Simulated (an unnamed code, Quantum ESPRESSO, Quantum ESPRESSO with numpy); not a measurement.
# ZrC (invented, zincblende type): band edges in two programs, part 2 of 5

Wanted: the same band-edge quantities of ZrC (invented, zincblende type) from two programs at one cell.

Quantum ESPRESSO 7.5 and the unnamed code; DFT PBE, scalar-relativistic, plane waves, PseudoDojo stringent norm-conserving pseudopotentials (the session's first sound run).

So far. Step 2 (Ground state, Quantum ESPRESSO): At this level the gap is 0.49 eV on the k-mesh of the self-consistent run, which can miss the band edges.

## (3) Bands over the whole zone, Quantum ESPRESSO

A mesh of 22×22×22 points at fixed density shows where the extrema lie and feeds the interpolation.

nscf.in reads:

```
&control
  verbosity = 'high'
   calculation = 'nscf'
   prefix = 'x'
   outdir = './tmp'
   pseudo_dir = './pseudo'
/
&system
  nbnd = 16
   ibrav = 0
   nat = 2
   ntyp = 2
   ecutwfc = 82.0
   occupations = 'fixed'
/
&electrons
  diago_full_acc = .true.
  diago_thr_init = 1.0d-9
   conv_thr = 1.0d-12
   mixing_beta = 0.7
   electron_maxstep = 100
/
ATOMIC_SPECIES
 Zr     91.2240  Zr.upf
 C      12.0110  C.upf
CELL_PARAMETERS angstrom
     0.000000000    2.545836114    2.545836114
     2.545836114    0.000000000    2.545836114
     2.545836114    2.545836114    0.000000000
ATOMIC_POSITIONS crystal
 Zr     0.000000000   0.000000000   0.000000000
 C      0.250000000   0.250000000   0.250000000
K_POINTS automatic
 22 22 22 0 0 0
```

The run is started by

```sh
OMP_NUM_THREADS=1 mpirun -n 4 pw.x -nk 4 -in nscf.in > nscf.out
```

What it wrote:

```text
[banner, memory and clock lines left out]
Program PWSCF v.7.5

     Atomic positions and unit cell read from directory:
     ./tmp/x.save/

     Message from routine setup:
     using ibrav=0 with symmetry is DISCOURAGED, use correct ibrav instead

     G-vector sticks info

     bravais-lattice index     =            0
     lattice parameter (alat)  =       6.8037  a.u.
     unit-cell volume          =     222.6988 (a.u.)^3
     number of atoms/cell      =            2
     number of atomic types    =            2
     number of electrons       =        16.00
     number of Kohn-Sham states=           16
     kinetic-energy cutoff     =      82.0000  Ry
     charge density cutoff     =     328.0000  Ry
     Exchange-correlation= PBE
                           (   1   4   3   4   0   0   0)

     celldm(1)=   6.803687  celldm(2)=   0.000000  celldm(3)=   0.000000
     celldm(4)=   0.000000  celldm(5)=   0.000000  celldm(6)=   0.000000

     crystal axes: (cart. coord. in units of alat)
               a(1) = (   0.000000   0.707107   0.707107 )
               a(2) = (   0.707107   0.000000   0.707107 )
               a(3) = (   0.707107   0.707107   0.000000 )

     reciprocal axes: (cart. coord. in units 2 pi/alat)
               b(1) = ( -0.707107  0.707107  0.707107 )
               b(2) = (  0.707107 -0.707107  0.707107 )
               b(3) = (  0.707107  0.707107 -0.707107 )

     PseudoPot. # 1 for Zr read from file:
     ./pseudo/Zr.upf
     Pseudo is Norm-conserving + core correction, Zval = 12.0
     Using radial grid of 1622 points,  6 beta functions with:
                l(1) =   0
                l(2) =   0
                l(3) =   1
                l(4) =   1
                l(5) =   2
                l(6) =   2

     PseudoPot. # 2 for C  read from file:
     ./pseudo/C.upf
     Pseudo is Norm-conserving + core correction, Zval =  4.0
     Using radial grid of 1248 points,  4 beta functions with:
                l(1) =   0
                l(2) =   0
                l(3) =   1
                l(4) =   1

     atomic species   valence    mass     pseudopotential
     Zr               12.00    91.22400     Zr( 1.00)
     C                 4.00    12.01100     C ( 1.00)

     24 Sym. Ops. (no inversion) found

   Cartesian axes

     site n.     atom                  positions (alat units)
         1        Zr     tau(   1) = (   0.0000000   0.0000000   0.0000000  )
         2        C      tau(   2) = (   0.3535534   0.3535534   0.3535534  )

   Crystallographic axes

     site n.     atom                  positions (cryst. coord.)
         1        Zr     tau(   1) = (  0.0000000  0.0000000  0.0000000  )
         2        C      tau(   2) = (  0.2500000  0.2500000  0.2500000  )

     number of k points=   328
                       cart. coord. in units 2pi/alat
        k(    1) = (   0.0000000   0.0000000   0.0000000), wk =   0.0001878
        k(    2) = (   0.0321412   0.0321412  -0.0321412), wk =   0.0015026
        k(    3) = (   0.0642824   0.0642824  -0.0642824), wk =   0.0015026
        k(    4) = (   0.0964237   0.0964237  -0.0964237), wk =   0.0015026
        k(    5) = (   0.1285649   0.1285649  -0.1285649), wk =   0.0015026
        k(    6) = (   0.1607061   0.1607061  -0.1607061), wk =   0.0015026
        [...]

                       cryst. coord.
        k(    1) = (   0.0000000   0.0000000   0.0000000), wk =   0.0001878
        k(    2) = (  -0.0000000  -0.0000000   0.0454545), wk =   0.0015026
        k(    3) = (  -0.0000000  -0.0000000   0.0909091), wk =   0.0015026
        k(    4) = (  -0.0000000  -0.0000000   0.1363636), wk =   0.0015026
        k(    5) = (  -0.0000000  -0.0000000   0.1818182), wk =   0.0015026
        k(    6) = (  -0.0000000  -0.0000000   0.2272727), wk =   0.0015026
        [...]

     Dense  grid:    22227 G-vectors     FFT dimensions: (  40,  40,  40)

     The potential is recalculated from file :
     ./tmp/x.save/charge-density

     Starting wfcs are   14 randomized atomic wfcs +    2 random wfcs

     Band Structure Calculation
     Davidson diagonalization with overlap

     Computing kpt #:     1  of    82 on this pool

     Computing kpt #:     2  of    82 on this pool

     Computing kpt #:     3  of    82 on this pool

     Computing kpt #:     4  of    82 on this pool

     Computing kpt #:     5  of    82 on this pool

     Computing kpt #:     6  of    82 on this pool

     Computing kpt #:     7  of    82 on this pool

     Computing kpt #:     8  of    82 on this pool

     Computing kpt #:     9  of    82 on this pool

     Computing kpt #:    10  of    82 on this pool

     Computing kpt #:    11  of    82 on this pool

     Computing kpt #:    12  of    82 on this pool

     Computing kpt #:    13  of    82 on this pool

     Computing kpt #:    14  of    82 on this pool

     Computing kpt #:    15  of    82 on this pool

     Computing kpt #:    16  of    82 on this pool

[...]
Computing kpt #:    75  of    82 on this pool

     Computing kpt #:    76  of    82 on this pool

     Computing kpt #:    77  of    82 on this pool

     Computing kpt #:    78  of    82 on this pool

     Computing kpt #:    79  of    82 on this pool

     Computing kpt #:    80  of    82 on this pool

     Computing kpt #:    81  of    82 on this pool

     Computing kpt #:    82  of    82 on this pool

     ethr =  1.00E-09,  avg # of iterations = 28.0

     End of band structure calculation

          k = 0.0000 0.0000 0.0000 (  2741 PWs)   bands (ev):

   -37.2124 -15.1251 -15.1251 -15.1251   0.9327   8.4998   8.4998   8.4998
    13.8380  13.8380  14.1403  19.1778  19.1778  19.1778  25.0067  25.0067

          k = 0.0321 0.0321-0.0321 (  2737 PWs)   bands (ev):

   -37.2116 -15.1341 -15.1264 -15.1264   0.9611   8.4617   8.5171   8.5171
    13.8125  13.8125  14.2366  19.1188  19.2154  19.2154  24.5956  25.0032

          k = 0.0643 0.0643-0.0643 (  2761 PWs)   bands (ev):

   -37.2094 -15.1603 -15.1299 -15.1299   1.0436   8.3614   8.5668   8.5668
    13.7460  13.7460  14.5058  18.9605  19.3084  19.3084  23.7788  25.0013

          k = 0.0964 0.0964-0.0964 (  2773 PWs)   bands (ev):

   -37.2059 -15.2012 -15.1355 -15.1355   1.1724   8.2323   8.6427   8.6427
    13.6646  13.6646  14.8919  18.7529  19.4040  19.4040  22.8339  25.0263

     [... levels at further points cut ...]
          k =-0.7071 0.3214-0.0000 (  2786 PWs)   bands (ev):

   -37.1616 -15.4532 -15.3647 -15.2808   2.6168   8.1234   9.4799  10.7263
    11.2914  13.8153  15.3390  16.5357  18.1264  23.0031  23.1641  23.7876

     highest occupied, lowest unoccupied level (ev):    10.7812   11.2658

     XML data file, pseudopotentials, collected wavefunctions
```

Hardware: 4 MPI ranks of Arm Neoverse V2, shared host.

This step gave:

- gap on the band mesh: 0.4846 eV

## (4) Effective masses, Quantum ESPRESSO

Central differences along 13 directions give the curvature at each extremum. Two step lengths are used, which the caption names.

bands.in, as its differences from nscf.in of step 3:

```diff
@@ -2,3 +2,3 @@
   verbosity = 'high'
-   calculation = 'nscf'
+   calculation = 'bands'
    prefix = 'x'
@@ -32,3 +32,12 @@
  C      0.250000000   0.250000000   0.250000000
-K_POINTS automatic
- 22 22 22 0 0 0
+K_POINTS crystal
+ 212
+   0.000000000  0.407232543 -0.407232543 1
+   0.000000000  0.423439839 -0.391025247 1
+   0.016207296  0.407232543 -0.391025247 1
+   0.016207296  0.423439839 -0.407232543 1
+   0.011460289  0.418692832 -0.384311965 1
+  -0.011460289  0.418692832 -0.407232543 1
+   0.011460289  0.430153121 -0.395772254 1
+  -0.011460289  0.407232543 -0.395772254 1
+      [... 204 more points cut here ...]
```

The run is started by

```sh
OMP_NUM_THREADS=1 mpirun -n 4 pw.x -nk 4 -in bands.in > bands.out
```

What it wrote:

```text
[banner, memory and clock lines left out]
Program PWSCF v.7.5

     Atomic positions and unit cell read from directory:
     ./tmp/x.save/

     Message from routine setup:
     using ibrav=0 with symmetry is DISCOURAGED, use correct ibrav instead

     G-vector sticks info

     bravais-lattice index     =            0
     lattice parameter (alat)  =       6.8037  a.u.
     unit-cell volume          =     222.6988 (a.u.)^3
     number of atoms/cell      =            2
     number of atomic types    =            2
     number of electrons       =        16.00
     number of Kohn-Sham states=           16
     kinetic-energy cutoff     =      82.0000  Ry
     charge density cutoff     =     328.0000  Ry
     Exchange-correlation= PBE
                           (   1   4   3   4   0   0   0)

     celldm(1)=   6.803687  celldm(2)=   0.000000  celldm(3)=   0.000000
     celldm(4)=   0.000000  celldm(5)=   0.000000  celldm(6)=   0.000000

     crystal axes: (cart. coord. in units of alat)
               a(1) = (   0.000000   0.707107   0.707107 )
               a(2) = (   0.707107   0.000000   0.707107 )
               a(3) = (   0.707107   0.707107   0.000000 )

     reciprocal axes: (cart. coord. in units 2 pi/alat)
               b(1) = ( -0.707107  0.707107  0.707107 )
               b(2) = (  0.707107 -0.707107  0.707107 )
               b(3) = (  0.707107  0.707107 -0.707107 )

     PseudoPot. # 1 for Zr read from file:
     ./pseudo/Zr.upf
     Pseudo is Norm-conserving + core correction, Zval = 12.0
     Using radial grid of 1622 points,  6 beta functions with:
                l(1) =   0
                l(2) =   0
                l(3) =   1
                l(4) =   1
                l(5) =   2
                l(6) =   2

     PseudoPot. # 2 for C  read from file:
     ./pseudo/C.upf
     Pseudo is Norm-conserving + core correction, Zval =  4.0
     Using radial grid of 1248 points,  4 beta functions with:
                l(1) =   0
                l(2) =   0
                l(3) =   1
                l(4) =   1

     atomic species   valence    mass     pseudopotential
     Zr               12.00    91.22400     Zr( 1.00)
     C                 4.00    12.01100     C ( 1.00)

     24 Sym. Ops. (no inversion) found

   Cartesian axes

     site n.     atom                  positions (alat units)
         1        Zr     tau(   1) = (   0.0000000   0.0000000   0.0000000  )
         2        C      tau(   2) = (   0.3535534   0.3535534   0.3535534  )

   Crystallographic axes

     site n.     atom                  positions (cryst. coord.)
         1        Zr     tau(   1) = (  0.0000000  0.0000000  0.0000000  )
         2        C      tau(   2) = (  0.2500000  0.2500000  0.2500000  )

     number of k points=   212
                       cart. coord. in units 2pi/alat
        k(    1) = (  -0.0000000  -0.5759138   0.5759138), wk =   0.0094340
        k(    2) = (   0.0229206  -0.5759138   0.5759138), wk =   0.0094340
        k(    3) = (  -0.0000000  -0.5529932   0.5759138), wk =   0.0094340
        k(    4) = (  -0.0000000  -0.5759138   0.5988344), wk =   0.0094340
        k(    5) = (   0.0162073  -0.5597065   0.5759138), wk =   0.0094340
        k(    6) = (   0.0162073  -0.5921211   0.5759138), wk =   0.0094340
        [...]

                       cryst. coord.
        k(    1) = (   0.0000000   0.4072325  -0.4072325), wk =   0.0094340
        k(    2) = (  -0.0000000   0.4234398  -0.3910252), wk =   0.0094340
        k(    3) = (   0.0162073   0.4072325  -0.3910252), wk =   0.0094340
        k(    4) = (   0.0162073   0.4234398  -0.4072325), wk =   0.0094340
        k(    5) = (   0.0114603   0.4186928  -0.3843120), wk =   0.0094340
        k(    6) = (  -0.0114603   0.4186928  -0.4072325), wk =   0.0094340
        [...]

     Dense  grid:    22227 G-vectors     FFT dimensions: (  40,  40,  40)

     The potential is recalculated from file :
     ./tmp/x.save/charge-density

     Starting wfcs are   14 randomized atomic wfcs +    2 random wfcs

     Band Structure Calculation
     Davidson diagonalization with overlap

     Computing kpt #:     1  of    53 on this pool

     Computing kpt #:     2  of    53 on this pool

     Computing kpt #:     3  of    53 on this pool

     Computing kpt #:     4  of    53 on this pool

     Computing kpt #:     5  of    53 on this pool

     Computing kpt #:     6  of    53 on this pool

     Computing kpt #:     7  of    53 on this pool

     Computing kpt #:     8  of    53 on this pool

     Computing kpt #:     9  of    53 on this pool

     Computing kpt #:    10  of    53 on this pool

     Computing kpt #:    11  of    53 on this pool

     Computing kpt #:    12  of    53 on this pool

     Computing kpt #:    13  of    53 on this pool

     Computing kpt #:    14  of    53 on this pool

     Computing kpt #:    15  of    53 on this pool

     Computing kpt #:    16  of    53 on this pool

[...]
Computing kpt #:    46  of    53 on this pool

     Computing kpt #:    47  of    53 on this pool

     Computing kpt #:    48  of    53 on this pool

     Computing kpt #:    49  of    53 on this pool

     Computing kpt #:    50  of    53 on this pool

     Computing kpt #:    51  of    53 on this pool

     Computing kpt #:    52  of    53 on this pool

     Computing kpt #:    53  of    53 on this pool

     ethr =  1.00E-09,  avg # of iterations = 28.2

     End of band structure calculation

          k =-0.0000-0.5759 0.5759 (  2816 PWs)   bands (ev):

   -37.1620 -15.5012 -15.3297 -15.2599   2.5929   7.5427  10.4497  10.5328
    11.2654  14.5584  14.8255  16.7927  17.1178  22.5127  23.4928  23.8288

          k = 0.0229-0.5759 0.5759 (  2811 PWs)   bands (ev):

   -37.1621 -15.5009 -15.3289 -15.2596   2.5901   7.5437  10.4406  10.4986
    11.3020  14.5668  14.8210  16.7928  17.1384  22.4209  23.5211  23.8679

          k =-0.0000-0.5530 0.5759 (  2814 PWs)   bands (ev):

   -37.1621 -15.4950 -15.3373 -15.2573   2.5907   7.6100  10.3575  10.5010
    11.2721  14.4608  14.8670  16.8793  17.2093  22.4159  23.5469  23.6601

          k =-0.0000-0.5759 0.5988 (  2814 PWs)   bands (ev):

   -37.1619 -15.5066 -15.3222 -15.2630   2.5948   7.4848  10.4726  10.6106
    11.2725  14.6007  14.8494  16.6680  17.0623  22.6098  23.4366  23.9990

     [... levels at further points cut ...]
          k =-0.6806-0.0265-0.0265 (  2785 PWs)   bands (ev):

   -37.1619 -15.5346 -15.2792 -15.2760   2.5873   7.1630  10.7518  10.7548
    11.4136  15.1730  15.2798  16.0219  16.1238  22.7107  23.5204  25.1495

     XML data file, pseudopotentials, collected wavefunctions
```

Numbers from this step:

```yaml
gap: 0.4836 eV
least_direct_gap_at_the_extrema: 0.5569 eV
```

Principal masses from central differences at 0.008 and 0.03 1/Å; none where several bands meet, where no mass tensor could be fitted or where the gap at the point is too small for a parabola; 0.04 and 0.08 1/Å away from Γ, extrapolated to zero step, since the plane-wave count jumps with k; further search points (duplicates, points on the flank of a listed extremum, points without a mass tensor) are left out. Band extrema:

```
      band              point      k1      k2       k3  valleys in the zone  degeneracy  E - E_VBM (eV)  direct gap there (eV)  m1 (m_e)  m2 (m_e)  m3 (m_e)  DOS mass of one valley (m_e)  conductivity mass (m_e)  non-parabolicity (1/eV)
conduction  (0.1,-0.56,-0.35)  0.0953  0.4439  -0.3486                   24           1          0.4836                 0.5569     0.208     0.369      10.1                          0.92                    0.394                        -
conduction           Γ-X 0.84       0  0.4177   0.4177                    6           1          0.6101                 0.8593     0.479     0.479      1.75                         0.737                    0.632                        -
   valence                  X       0     0.5      0.5                    3           2               0                 0.6371         -         -         -                             -                        -                        -
```

Cartesian directions of the cell. Directional masses, by row:

```
      band              point  branch from the edge  offset from the edge (eV)  m along 100 (m_e)  m along 010 (m_e)  m along 001 (m_e)  m along 110 (m_e)  m along 101 (m_e)  m along 011 (m_e)  m along 111 (m_e)
conduction  (0.1,-0.56,-0.35)                     1                          0              0.208               2.31              0.422              0.381              0.279                1.9              0.512
conduction           Γ-X 0.84                     1                          0               1.74              0.479              0.479              0.752              0.752              0.479              0.632
   valence                  X                     1                          0              0.575               19.2               19.2               1.12               1.12               1.59              0.998
   valence                  X                     2                          0              0.575               0.65               0.65              0.609              0.609               1.04              0.821
```

The refined gap is 0.484 eV, 7 meV under the value on the ground-state mesh, which misses an extremum.

## (5) Transport from the interpolated bands, Quantum ESPRESSO

Boltzmann transport with one relaxation time: doping only moves the chemical potential, and τ drops out of the Seebeck and Hall coefficients.

This step: DFT PBE, scalar-relativistic, plane waves, PseudoDojo stringent norm-conserving pseudopotentials (Quantum ESPRESSO with numpy post-processing).

Numbers from this step:

- hole density-of-states mass at 300 K: 9.47 m_e, all valleys
- electron density-of-states mass at 300 K: 8.01 m_e, all valleys; rough where light
- gap used: 0.4836 eV

Mean of the diagonal. Seebeck coefficient against n-type doping:

```
n-type doping (cm^-3)  300 K (μV/K)  600 K (μV/K)  900 K (μV/K)
               1.0e17          -709         -97.4         -45.8
               1.0e18          -725          -113         -47.3
               3.0e18          -634          -145         -50.8
               1.0e19          -530          -243         -62.7
               3.0e19          -436          -372         -95.3
               1.0e20          -332          -374          -185
               3.0e20          -238          -293          -264
               1.0e21          -138          -192          -216
```

Mean of the diagonal. The Seebeck coefficient by p-type doping:

```
p-type doping (cm^-3)  300 K (μV/K)  600 K (μV/K)  900 K (μV/K)
               1.0e17           427           -94         -45.4
               1.0e18           774         -78.5         -43.9
               3.0e18           690         -43.5         -40.4
               1.0e19           588          77.7         -28.2
               3.0e19           493           307           6.9
               1.0e20           390           405           120
               3.0e20           296           339           263
               1.0e21           193           237           250
```

The hot, lightly doped rows show conduction by both carriers. Its onset is set by the gap, which a semilocal level does not get right.

Settings: bands on 22×22×22 points, 2036 star functions (5 a point), sums on 120×120×120; no shift of the gap.

(Continued in part 3 of 5.)

[Launcher and loader lines and one remark on files are left out of these logs.]

[Logs are printed without paths, hosts, clocks, repeated set-up lines and the standing remarks that a program may print on its own settings, such as how far it seeks lower states.]

[Hosts, paths, dates, database ids (printed as entryN), source tags and the programs' standing remarks are cut or masked in the printed files.]
